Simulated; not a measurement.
# 1T-VS2 monolayer in a perpendicular field, part 2 of 3

What dipole does a perpendicular field induce in the 1T-VS2 monolayer? A positive field points along +c.

Plane-wave DFT, PBE+U-D3(BJ), built-in PAW.

So far. Step 2 (Relaxation): The lattice constant a goes from 3.170 to 3.315 Å.

### Step 3. Single point, field 0

A sawtooth potential applies the field, turning back in the middle of the vacuum. With the dipole correction the typed value is the field outside the slab. The induced dipole is small, so the SCF threshold is tight.

The cell differs from the one that the last finished run ended in (c 30.297 → 20.936 Å).

The input, input.yaml:

```yaml
crystal:
  lattice:
    - [3.3151873557, 0.0, 0.0]
    - [-1.6575936779, 2.8710364684, 0.0]
    - [0.0, 0.0, 20.9360748816]
  atoms:
    - { symbol: S, position: [0.6666666667, 0.3333333333, 0.4298800062], spin: -0.22 }
    - { symbol: V, position: [0.0, 0.0, 0.5], spin: 1.6 }
    - { symbol: S, position: [0.3333333333, 0.6666666667, 0.5701199938], spin: -0.22 }
magnetization:
  spin_polarized: true
kpoints:
  mp_grid: { grid: [18, 18, 1] }
  band_path:
    path: [[0, 0, 0], [0.5, 0, 0], [0.33333333, 0.33333333, 0], [0, 0, 0]]
    npoints: 16
hamiltonian:
  xc: pbe
  dispersion: d3bj
  hubbard: { sites: [{ species: V, l: d, u_eff: 4.0 }] }
scf:
  occupations: { method: fermi_dirac, width: 0.02585 }
  convergence: { dr2_threshold: 1.0e-10 }
efield:
  axis: 3
  dipole_correction: true
  ramp_position: 0.97
  ramp_width: 0.06
  amplitude: 0
output:
  dos: { projected: true, e_range: [-6, 5] }
  bader: true
  write_potential: true
  write_density: true
  volumetric_format: npy
  elf: true
```

Launch:

```sh
dft run input.yaml --threads 2 --pin off --max-ram 3072MiB --backend cpu --events-out ev --progress --plain --runs-dir out
```

Numbers of over 12 decimals in the logs are rounded to 6 here.

The program printed:

```text
[...]
Crystal: 3 atoms, lattice volume = 199.270 Å³
Basis set: ecut = 420 eV, 3981 PW (Γ)
Bands: 18, of which v1, the nominal top of the filled ones, is band 13 counted from 1 (12 counted from 0)
Symmetry: 6 space group operations
k-points: 37 of 324 (time reversal used)
[...]
Starting moments: Σ|m| = 2.04 μB on 3 of 3 sites
[...]
SCF iter   1: F=—  HF=-4716.294596 eV  |F-HF|=—  |Δ(HF+E_count)|=         —  Δρ=3.02e-2 (↑3.02e-2 ↓1.67e-2)  dr2=4.85e0  dr2_m=1.95e-1  M=1.000 μB ∫|m|=1.716 μB  β_m=0.30  ethr=3.10e-3  p=0.000 e·Å  D=2.39e-14 V/Å  ΔV_dip=-0.00 eV  dr2_dipole=8.10e-9  V_vac-E_F(+/−)=6.49/6.49 eV  ⟨swp⟩=10.9  Hψ=9710  notcnv=0
efield: sawtooth ramp at fractional position 0.9700 (set: `efield.ramp_position`, or a place that a band, a saddle search or an elastic batch's reference lends), width 0.0600; the density the first Hamiltonian is built on has a dipole p = 0.000 e·Å; the dipole correction subtracts the counter field D = 2.39e-14 V/Å, which shifts the + side's vacuum level by -0.00 eV against the − side's; the planar-averaged density in the ramp window peaks in size at 1.5e-6 e/Å³
[...]
SCF iter   2: F=—  HF=-4715.760131 eV  |F-HF|=—  |Δ(HF+E_count)|=   5.34e-1  Δρ=1.34e-2 (↑1.34e-2 ↓9.07e-3)  dr2=1.51e0  dr2_m=7.36e-2  M=1.157 μB ∫|m|=2.323 μB  β_m=1.00  ethr=3.10e-3  p=-0.000 e·Å  D=-1.25e-8 V/Å  ΔV_dip=0.00 eV  dr2_dipole=1.78e-9  V_vac-E_F(+/−)=7.38/7.38 eV  ⟨swp⟩=2.9  Hψ=3402  notcnv=0  defer=37  κ⁻¹=1.0e0(r=1)
[...]
SCF iter   9: F=—  HF=-4715.888117 eV  |F-HF|=—  |Δ(HF+E_count)|=   1.08e-2  Δρ=3.41e-3 (↑3.41e-3 ↓8.91e-4)  dr2=4.86e-2  dr2_m=3.67e-3  M=1.023 μB ∫|m|=2.498 μB  β_m=1.20  ethr=6.25e-6  p=-0.001 e·Å  D=-5.77e-4 V/Å  ΔV_dip=0.01 eV  dr2_dipole=1.94e-5  V_vac-E_F(+/−)=5.84/5.83 eV  ⟨swp⟩=2.7  Hψ=2805  notcnv=0  defer=37  κ⁻¹=1.0e0(r=1)
density mixer auto → broyden: no gap read (density of states about μ 1.05 of a free-electron gas's, 12 screened modes)
SCF iter  10: F=—  HF=-4715.887101 eV  |F-HF|=—  |Δ(HF+E_count)|=   1.02e-3  Δρ=1.30e-3 (↑1.30e-3 ↓6.26e-4)  dr2=2.28e-3  dr2_m=2.15e-4  M=1.045 μB ∫|m|=2.532 μB  β_m=1.20  ethr=6.25e-6  p=0.000 e·Å  D=4.87e-5 V/Å  ΔV_dip=-0.00 eV  dr2_dipole=1.38e-7  V_vac-E_F(+/−)=5.93/5.93 eV  ⟨swp⟩=2.1  Hψ=2622  notcnv=0  defer=37  κ⁻¹=2.8e-3(r=2)
[...]
SCF iter  30: F=-4715.879583 eV  HF=-4715.879583 eV  |F-HF|=1.64e-11  |Δ(HF+E_count)|=  1.52e-10  Δρ=6.02e-8 (↑6.02e-8 ↓2.21e-8)  dr2=9.34e-12  dr2_m=2.15e-12  M=1.059 μB ∫|m|=2.546 μB  ethr=1.00e-12  p=-0.000 e·Å  D=-3.87e-8 V/Å  ΔV_dip=0.00 eV  dr2_dipole=9.43e-14  V_vac-E_F(+/−)=6.01/6.01 eV  ⟨swp⟩=2.0  Hψ=2552  notcnv=0
SCF 1 converged in 30 iterations: F = -4715.879583 eV  dr2 = 9.34e-12
[...]
Symmetry: 2 space group operations
k-points: 91 of 324 (time reversal used)
[...]
SCF iter   1: F=—  HF=-4715.879583 eV  |F-HF|=—  |Δ(HF+E_count)|=         —  Δρ=7.63e-8 (↑7.63e-8 ↓5.51e-8)  dr2=1.53e-11  dr2_m=2.62e-12  M=1.059 μB ∫|m|=2.546 μB  ethr=1.00e-12  p=-0.000 e·Å  D=-3.87e-8 V/Å  ΔV_dip=0.00 eV  dr2_dipole=9.27e-14  V_vac-E_F(+/−)=6.01/6.01 eV  ⟨swp⟩=1.3  Hψ=24277  notcnv=0
efield: sawtooth ramp at fractional position 0.9700 (kept from the solve that this one continues, or follows in the run), width 0.0600; the density the first Hamiltonian is built on has a dipole p = -0.000 e·Å; the dipole correction subtracts the counter field D = -3.87e-8 V/Å, which shifts the + side's vacuum level by +0.00 eV against the − side's; the planar-averaged density in the ramp window peaks in size at 1.6e-6 e/Å³
[...]
SCF iter   2: F=—  HF=-4716.110685 eV  |F-HF|=—  |Δ(HF+E_count)|=   2.31e-1  Δρ=1.29e-3 (↑8.53e-4 ↓1.29e-3)  dr2=4.06e-3  dr2_m=6.10e-4  M=1.228 μB ∫|m|=2.456 μB  ethr=8.28e-6  p=-0.000 e·Å  D=-1.97e-7 V/Å  ΔV_dip=0.00 eV  dr2_dipole=3.09e-12  V_vac-E_F(+/−)=6.40/6.40 eV  ⟨swp⟩=1.1  Hψ=25124  notcnv=0
[...]
SCF iter  12: F=-4716.132558 eV  HF=-4716.132558 eV  |F-HF|=8.19e-12  |Δ(HF+E_count)|=  1.82e-12  Δρ=2.97e-8 (↑2.97e-8 ↓1.52e-8)  dr2=7.58e-12  dr2_m=2.15e-13  M=1.162 μB ∫|m|=2.315 μB  ethr=1.00e-12  p=-0.000 e·Å  D=-4.12e-8 V/Å  ΔV_dip=0.00 eV  dr2_dipole=2.13e-14  V_vac-E_F(+/−)=6.24/6.24 eV  ⟨swp⟩=1.1  Hψ=7447  notcnv=0
SCF 2 converged in 12 iterations: F = -4716.132558 eV  dr2 = 7.58e-12
[...]
SCF iter   2: F=-4716.132558 eV  HF=-4716.132558 eV  |F-HF|=2.91e-11  |Δ(HF+E_count)|=  9.09e-12  Δρ=4.04e-8 (↑4.04e-8 ↓1.27e-8)  dr2=8.93e-12  dr2_m=4.25e-13  M=1.162 μB ∫|m|=2.315 μB  ethr=1.00e-12  p=0.000 e·Å  D=4.23e-8 V/Å  ΔV_dip=-0.00 eV  dr2_dipole=5.84e-14  V_vac-E_F(+/−)=6.24/6.24 eV  ⟨swp⟩=3.4  Hψ=6263  notcnv=0
SCF 3 converged in 2 iterations: F = -4716.132558 eV  dr2 = 8.93e-12
Symmetry: 1 space group operations
k-points: 164 of 324 (time reversal used)
[...]
SCF iter   4: F=-4716.132558 eV  HF=-4716.132558 eV  |F-HF|=2.73e-11  |Δ(HF+E_count)|=   6.45e-9  Δρ=5.68e-8 (↑5.68e-8 ↓3.35e-8)  dr2=2.07e-11  dr2_m=7.80e-13  M=1.162 μB ∫|m|=2.315 μB  ethr=1.00e-12  p=0.000 e·Å  D=5.89e-8 V/Å  ΔV_dip=-0.00 eV  dr2_dipole=3.20e-14  V_vac-E_F(+/−)=6.24/6.24 eV  ⟨swp⟩=1.0  Hψ=13120  notcnv=0
an SCF along what the orbitals of the run's state read of its open shells (or to have them read: on a GPU, or by another smearing), with 5 of the crystal's symmetry operations given up (164 k-points in place of 37), reached no lower state that the run goes on to. This is no proof of a minimum
[...]
NSCF: frozen V_eff on 49 k-points
[...]
SCF converged after 2 iterations
Stability not told: the lowest value that the SCF's own minimisation read on its close, 1.1e-1 (residual 9.2e-5), is positive but too near zero to vouch for directions that it does not look along: no lower mode is shown, and none is ruled out
Magnetization: 1.1621 μB (13.0811 up, 11.9189 down)
Absolute magnetization: 2.3140 μB (∫|ρ↑−ρ↓|, with the PAW one-centre terms)
[...]
Per-site moments (μB) at R_I (Å): [(-0.223204, 0.995025), (1.495511, 0.995025), (-0.223204, 0.995025)]
Free energy (F): -4716.132558 eV
[...]
Internal energy: -4716.131172 eV  (E = F + TS)
E sigma→0 (E₀):  -4716.131865 eV
Entropy (-TS):   -0.001386 eV (-0.462 meV/atom)
Fermi energy:    -2.364917 eV
Dipole field:    D = -0.000000 V/Å  (p = -0.000000 e·Å, saw-weighted, corrected)
Work function:   Φ+ = 6.2413 eV   Φ− = 6.2413 eV
Levels:          The Fermi level and band energies are counted from a zero that moves with the ramp; work functions are not
[...]
--- Band table (eV; the first three rows and the last of 182) ---
  k-point 0 ↑: bands = [... 9 lower, -4.2766, -3.7693, -3.5198, -1.5609, -1.5582, -1.1211, 0.9739, 1.2986, ... 1 higher]
  k-point 1 ↑: bands = [... 9 lower, -4.3767, -3.7920, -3.3996, -1.8188, -1.5394, -1.0096, 0.8052, 1.2588, ... 1 higher]
  k-point 2 ↑: bands = [... 9 lower, -4.5068, -3.8292, -3.1838, -2.3159, -1.4996, -0.8737, 0.4298, 1.1575, ... 1 higher]
  k-point 90 ↓: bands = [... 9 lower, -4.6715, -4.6198, -3.9367, 0.3579, 0.8320, 0.9117, 1.9747, 2.0145, ... 1 higher]
Occupation matrices written to <dir>
--- Bader charges: 3 sites ---
  site symbol  charge [e]  shift [e]    m [muB]
     0      S     -0.7701     0.0009    -0.2385
     1      V      1.5402     0.0018     1.6392
     2      S     -0.7701     0.0009    -0.2385
  estimated error of the sums over rays = 7.8e-4 e
```

The job ended after 8 min (2 threads of Arm Neoverse V2, shared host; peak memory 2.5 GiB; 16 min of CPU time).

This step gave:

```yaml
energy_at_zero_smearing: -4716.1319 eV
total_moment: 1.162 μB
site_moments: -0.2232, 1.496, -0.2232 μB
work_function_upper_face: 6.241 eV
dipole_along_the_normal: -3.12e-7 e·Å
```

Running mean over a fixed 2.8 Å (it still follows the layers) of the planar mean; the ramp of the sawtooth is left out. Electron's electrostatic potential energy less the Fermi level against z:

| z (Å) | electron's electrostatic potential energy less the Fermi level (eV) |
| --- | --- |
| 3.0 | 6.24 |
| 3.5 | 6.24 |
| 4.0 | 6.24 |
| 4.5 | 6.24 |
| 5.0 | 6.24 |
| 5.5 | 6.23 |
| 6.0 | 6.21 |
| 6.5 | 6.08 |
| 7.0 | 5.47 |
| 7.5 | 3.63 |
| 8.0 | 1.33 |
| 8.5 | -0.823 |
| 9.0 | -3.24 |
| 9.5 | -5.55 |
| 10.0 | -6.57 |
| 10.5 | -6.68 |
| 11.0 | -6.53 |
| 11.5 | -5.31 |
| 12.0 | -2.92 |
| 12.5 | -0.540 |
| 13.0 | 1.62 |
| 13.5 | 3.92 |
| 14.0 | 5.60 |
| 14.5 | 6.11 |
| 15.0 | 6.22 |
| 15.5 | 6.24 |
| 16.0 | 6.24 |
| 16.5 | 6.24 |
| 17.0 | 6.24 |
| 17.5 | 6.24 |
| 18.0 | 6.24 |

The density of states has structure finer than the step of the table below, so its rows give means over 0.2 eV, whole bins alone (the curve runs from -6 to 1.99 eV). Peaks (eV: height): total -2.83: 5.80, -2.75: 5.97, -2.33: 5.13, -2.25: 5.62, -2.03: 4.79, -1.73: 5.68, 1.75: 5.69; up -3.96: 2.34, -2.83: 5.22, -2.72: 4.38, -2.33: 2.88, -0.68: 2.70, 0.81: 2.52, 1.75: 5.68; down -3.77: 3.27, -3.46: 2.37, -2.75: 2.34, -2.25: 3.54, -2.00: 3.01, -1.73: 4.18, -0.84: 3.21.

Density of states against energy, zero at the Fermi level; means over each step; values in states/eV a cell:

| energy (eV) | total | up | down |
| --- | --- | --- | --- |
| -5.8 | 3.2e-4 | 3.2e-4 | 0 |
| -5.6 | 0.140 | 0.140 | 0 |
| -5.4 | 0.334 | 0.334 | 0 |
| -5.2 | 0.504 | 0.504 | 0 |
| -5.0 | 0.563 | 0.563 | 0 |
| -4.8 | 1.14 | 0.780 | 0.359 |
| -4.6 | 1.01 | 0.517 | 0.493 |
| -4.4 | 1.43 | 0.875 | 0.551 |
| -4.2 | 2.09 | 1.29 | 0.807 |
| -4.0 | 3.43 | 1.80 | 1.64 |
| -3.8 | 3.58 | 1.22 | 2.35 |
| -3.6 | 2.68 | 1.27 | 1.41 |
| -3.4 | 1.69 | 0.540 | 1.15 |
| -3.2 | 1.04 | 0.513 | 0.529 |
| -3.0 | 2.38 | 1.99 | 0.397 |
| -2.8 | 4.78 | 3.65 | 1.13 |
| -2.6 | 4.09 | 2.39 | 1.70 |
| -2.4 | 3.51 | 1.69 | 1.83 |
| -2.2 | 3.69 | 1.66 | 2.03 |
| -2.0 | 4.09 | 1.67 | 2.42 |
| -1.8 | 4.15 | 1.44 | 2.71 |
| -1.6 | 3.12 | 1.42 | 1.69 |
| -1.4 | 2.65 | 1.41 | 1.24 |
| -1.2 | 2.23 | 0.959 | 1.27 |
| -1.0 | 2.74 | 1.11 | 1.62 |
| -0.8 | 2.96 | 1.85 | 1.11 |
| -0.6 | 2.58 | 2.13 | 0.451 |
| -0.4 | 1.05 | 0.712 | 0.337 |
| -0.2 | 0.719 | 0.455 | 0.264 |
| 0.0 | 0.802 | 0.577 | 0.225 |
| 0.2 | 1.12 | 0.919 | 0.199 |
| 0.4 | 1.39 | 1.29 | 0.104 |
| 0.6 | 1.10 | 1.10 | 0 |
| 0.8 | 0.999 | 0.999 | 0 |
| 1.0 | 0.00156 | 0.00156 | 0 |
| 1.2 | 0.0137 | 0.0137 | 0 |
| 1.4 | 0.229 | 0.229 | 0 |
| 1.6 | 1.58 | 1.58 | 0 |
| 1.8 | 3.17 | 2.92 | 0.245 |

Projected DOS per atom over height of the atomic layer and energy from the Fermi level. Layers: S V S from below.

Ten even steps from '0' (0.00 states/eV) to '9' (2.16 states/eV), each cell a mean:
```
090
010
000
111
121
111
121
434
414
434
656
555
656
454
111
525
525
222
111
010
000
000
```
Columns: height of the atomic layer (Å) from 9 to 11.9; rows upwards: energy from the Fermi level (eV) from -5.96 to 1.96.

Projected DOS per atom, spin up over height of the atomic layer and energy from the Fermi level. Layers: S V S from below.

Ten even steps from '0' (0.00 states/eV) to '9' (1.90 states/eV), each cell a mean:
```
090
020
000
111
131
010
020
333
111
222
222
242
353
464
010
212
323
111
010
010
000
000
```
Columns: height of the atomic layer (Å) from 9 to 11.9; rows upwards: energy from the Fermi level (eV) from -5.96 to 1.96.

Projected DOS per atom, spin down over height of the atomic layer and energy from the Fermi level. Layers: S V S from below.

Ten even steps from '0' (0.00 states/eV) to '9' (0.94 states/eV), each cell a mean:
```
020
000
000
000
000
101
101
404
707
616
969
858
737
212
313
828
717
212
101
000
000
000
```
Columns: height of the atomic layer (Å) from 9 to 11.9; rows upwards: energy from the Fermi level (eV) from -5.96 to 1.96.

Deep bands are left out, so band numbers here count from the lowest band kept and differ from the log's. The electronic bands at the labelled points (eV, zero at the Fermi level; # counts the bands kept):

| point | up #6 | up #7 | up #8 | up #9 | down #3 | down #4 | down #5 | down #6 |
| --- | --- | --- | --- | --- | --- | --- | --- | --- |
| Γ | -1.15 | 0.80 | 0.81 | 1.24 | -1.72 | -1.33 | 0.45 | 0.47 |
| halfway | -0.83 | -0.65 | 0.54 | 1.72 | -2.43 | -1.80 | -0.95 | -0.51 |
| M | -1.35 | -0.77 | -0.50 | 1.79 | -2.24 | -1.97 | -1.74 | -1.01 |
| halfway | -1.89 | -0.71 | 0.09 | 1.70 | -2.39 | -2.35 | -1.95 | -1.78 |
| K | -2.08 | -0.61 | 0.31 | 1.61 | -3.70 | -2.69 | -1.96 | -1.94 |
| halfway | -0.94 | -0.62 | 0.40 | 1.80 | -2.73 | -1.87 | -1.40 | -0.88 |
| Γ | -1.15 | 0.80 | 0.81 | 1.24 | -1.72 | -1.33 | 0.45 | 0.47 |

Site moment by atom:

| atom | site moment (μB) |
| --- | --- |
| S1 | -0.22 |
| V2 | 1.50 |
| S3 | -0.22 |

Spin density in the ca plane at fractional y = 0.000, with atoms of V within 0.2 Å of it.

Values in units of 1e-1 e/Å³, 5 rows by 16 columns, each cell a mean:
```
 0.0  0.0  0.0  0.0  0.0  0.0  0.0  0.1  4.6  4.6  0.1  0.0  0.0  0.0  0.0  0.0
 0.0  0.0  0.0  0.0  0.0  0.0  0.0 -0.2  0.6  0.6 -0.2  0.0  0.0  0.0  0.0  0.0
 0.0  0.0  0.0  0.0  0.0  0.0 -0.1 -0.4  0.0  0.0 -0.4 -0.1  0.0  0.0  0.0  0.0
 0.0  0.0  0.0  0.0  0.0  0.0  0.0 -0.1  1.4  1.4 -0.1  0.0  0.0  0.0  0.0  0.0
 0.0  0.0  0.0  0.0  0.0  0.0  0.0  0.1  6.0  6.0  0.1  0.0  0.0  0.0  0.0  0.0
```
Columns run along c (16.0 Å, from fractional 0.08 to 0.85 of the cell), rows up along a (3.3 Å). Atoms in or near the plane, at fractional coordinates: V at (0.50, 0.00).

ELF in the ca plane at fractional y = 0.000, with atoms of V within 0.2 Å of it. It is the smooth field of the valence electrons, not physical close to the nuclei.

Ten even steps from '0' (0.00) to '9' (0.78), each cell a mean:
```
00000000000000000001112899501100000000000000
00000000000000000124542576335431000000000000
00000000000000001468885222378875210000000000
00000000000000013689998422699997520000000000
00000000000000014799998423699998520000000000
00000000000000002579997312589986410000000000
00000000000000000246763343357653100000000000
00000000000000000012322798412210000000000000
00000000000000000000102899600100000000000000
```
Columns run along c (16.0 Å, from fractional 0.08 to 0.85 of the cell), rows up along a (3.3 Å). Atoms in or near the plane, at fractional coordinates: V at (0.50, 0.00).

Electrostatic potential energy in the ca plane at fractional y = 0.000, with atoms of V within 0.2 Å of it. With pseudopotentials it is smooth inside the atoms' cores, unlike the true potential.

Values in eV, 5 rows by 16 columns, each cell a mean:
```
  4   4   4   4   4   4   3  -1 -24 -24  -1   3   4   4   4   4
  4   4   4   4   4   4   2  -3  -7  -7  -3   2   4   4   4   4
  4   4   4   4   4   4   2  -6  -2  -2  -6   2   4   4   4   4
  4   4   4   4   4   4   3  -1 -12 -12  -1   3   4   4   4   4
  4   4   4   4   4   4   3  -1 -26 -26  -1   3   4   4   4   4
```
Columns run along c (16.0 Å, from fractional 0.08 to 0.85 of the cell; values clipped at the 3rd and 97th percentile), rows up along a (3.3 Å). Atoms in or near the plane, at fractional coordinates: V at (0.50, 0.00).

The work function of the upper face is 6.24 eV.

### Step 4. Single point, field 0.1 V/Å

input.yaml: that of step 3 with these lines changed.

```diff
@@ -28,6 +28,4 @@
   ramp_width: 0.06
-  amplitude: 0
+  amplitude: 0.1
 output:
-  dos: { projected: true, e_range: [-6, 5] }
-  bader: true
   write_potential: true
@@ -35,2 +33 @@
   volumetric_format: npy
-  elf: true
```

The program printed:

```text
[...]
Crystal: 3 atoms, lattice volume = 199.270 Å³
Basis set: ecut = 420 eV, 3981 PW (Γ)
Bands: 18, of which v1, the nominal top of the filled ones, is band 13 counted from 1 (12 counted from 0)
Symmetry: 6 space group operations
k-points: 37 of 324 (time reversal used)
[...]
Starting moments: Σ|m| = 2.04 μB on 3 of 3 sites
[...]
k-point 1 ↑: bands = [... 9 lower, -4.3770, -3.7924, -3.4000, -1.8191, -1.5398, -1.0100, 0.8048, 1.2585, ... 1 higher]
  k-point 2 ↑: bands = [... 9 lower, -4.5072, -3.8296, -3.1843, -2.3163, -1.4999, -0.8741, 0.4295, 1.1571, ... 1 higher]
  k-point 90 ↓: bands = [... 9 lower, -4.6720, -4.6200, -3.9369, 0.3575, 0.8314, 0.9115, 1.9743, 2.0141, ... 1 higher]
Occupation matrices written to <dir>
[key lines of the parts left out:]
SCF converged after 2 iterations
Magnetization: 1.1621 μB (13.0811 up, 11.9189 down)
Free energy (F): -4716.133838 eV
Fermi energy:    -2.365268 eV
Dipole field:    D = 0.023246 V/Å  (p = 0.025599 e·Å, saw-weighted, corrected)
```

It took 8 min on 2 threads; peak memory 2.5 GiB.

The dipole is 0.0256 e·Å.

### Step 5. Single point, field -0.1 V/Å

input.yaml: that of step 4 with these lines changed.

```diff
@@ -28,3 +28,3 @@
   ramp_width: 0.06
-  amplitude: 0.1
+  amplitude: -0.1
 output:
```

The program printed:

```text
[...]
Crystal: 3 atoms, lattice volume = 199.270 Å³
Basis set: ecut = 420 eV, 3981 PW (Γ)
Bands: 18, of which v1, the nominal top of the filled ones, is band 13 counted from 1 (12 counted from 0)
Symmetry: 6 space group operations
k-points: 37 of 324 (time reversal used)
[...]
Starting moments: Σ|m| = 2.04 μB on 3 of 3 sites
[...]
k-point 1 ↑: bands = [... 9 lower, -4.3770, -3.7924, -3.4000, -1.8191, -1.5398, -1.0100, 0.8048, 1.2585, ... 1 higher]
  k-point 2 ↑: bands = [... 9 lower, -4.5072, -3.8296, -3.1843, -2.3163, -1.4999, -0.8741, 0.4295, 1.1571, ... 1 higher]
  k-point 90 ↓: bands = [... 9 lower, -4.6720, -4.6200, -3.9369, 0.3575, 0.8314, 0.9115, 1.9743, 2.0141, ... 1 higher]
Occupation matrices written to <dir>
[key lines of the parts left out:]
SCF converged after 2 iterations
Magnetization: 1.1621 μB (13.0811 up, 11.9189 down)
Free energy (F): -4716.133838 eV
Fermi energy:    -2.365268 eV
Dipole field:    D = -0.023246 V/Å  (p = -0.025599 e·Å, saw-weighted, corrected)
```

It took 7.9 min on 2 threads; peak memory 2.5 GiB; 16 min of CPU time.

The dipole is -0.0256 e·Å.

### Step 6. Atoms held, field 0.2 V/Å

input.yaml: that of step 5 with these lines changed.

```diff
@@ -28,3 +28,3 @@
   ramp_width: 0.06
-  amplitude: -0.1
+  amplitude: 0.2
 output:
```

The program printed:

```text
[...]
Crystal: 3 atoms, lattice volume = 199.270 Å³
Basis set: ecut = 420 eV, 3981 PW (Γ)
Bands: 18, of which v1, the nominal top of the filled ones, is band 13 counted from 1 (12 counted from 0)
Symmetry: 6 space group operations
k-points: 37 of 324 (time reversal used)
[...]
Starting moments: Σ|m| = 2.04 μB on 3 of 3 sites
[...]
k-point 1 ↑: bands = [... 9 lower, -4.3781, -3.7934, -3.4012, -1.8202, -1.5409, -1.0112, 0.8038, 1.2575, ... 1 higher]
  k-point 2 ↑: bands = [... 9 lower, -4.5083, -3.8306, -3.1855, -2.3173, -1.5010, -0.8753, 0.4284, 1.1561, ... 1 higher]
  k-point 90 ↓: bands = [... 9 lower, -4.6735, -4.6206, -3.9376, 0.3565, 0.8297, 0.9110, 1.9732, 2.0131, ... 1 higher]
Occupation matrices written to <dir>
[key lines of the parts left out:]
SCF converged after 2 iterations
Magnetization: 1.1622 μB (13.0811 up, 11.9189 down)
Free energy (F): -4716.137678 eV
Fermi energy:    -2.366315 eV
Dipole field:    D = 0.046497 V/Å  (p = 0.051204 e·Å, saw-weighted, corrected)
```

Elapsed: 7.9 min, on 2 threads; peak memory 2.5 GiB; 16 min of CPU time.

The dipole is 0.0512 e·Å.

(Part 2 of 3 ends here.)

[Logs are printed without paths, hosts, clocks, repeated set-up lines and the standing remarks that a program may print on its own settings, such as how far it seeks lower states.]

[Hosts, paths, dates, database ids (printed as entryN), source tags and the programs' standing remarks are cut or masked in the printed files.]

[Maps of the electrostatic potential energy from the program leave out the sawtooth potential of an applied field or a dipole correction, so their vacuum need not be flat; planar profiles and work functions include it.]
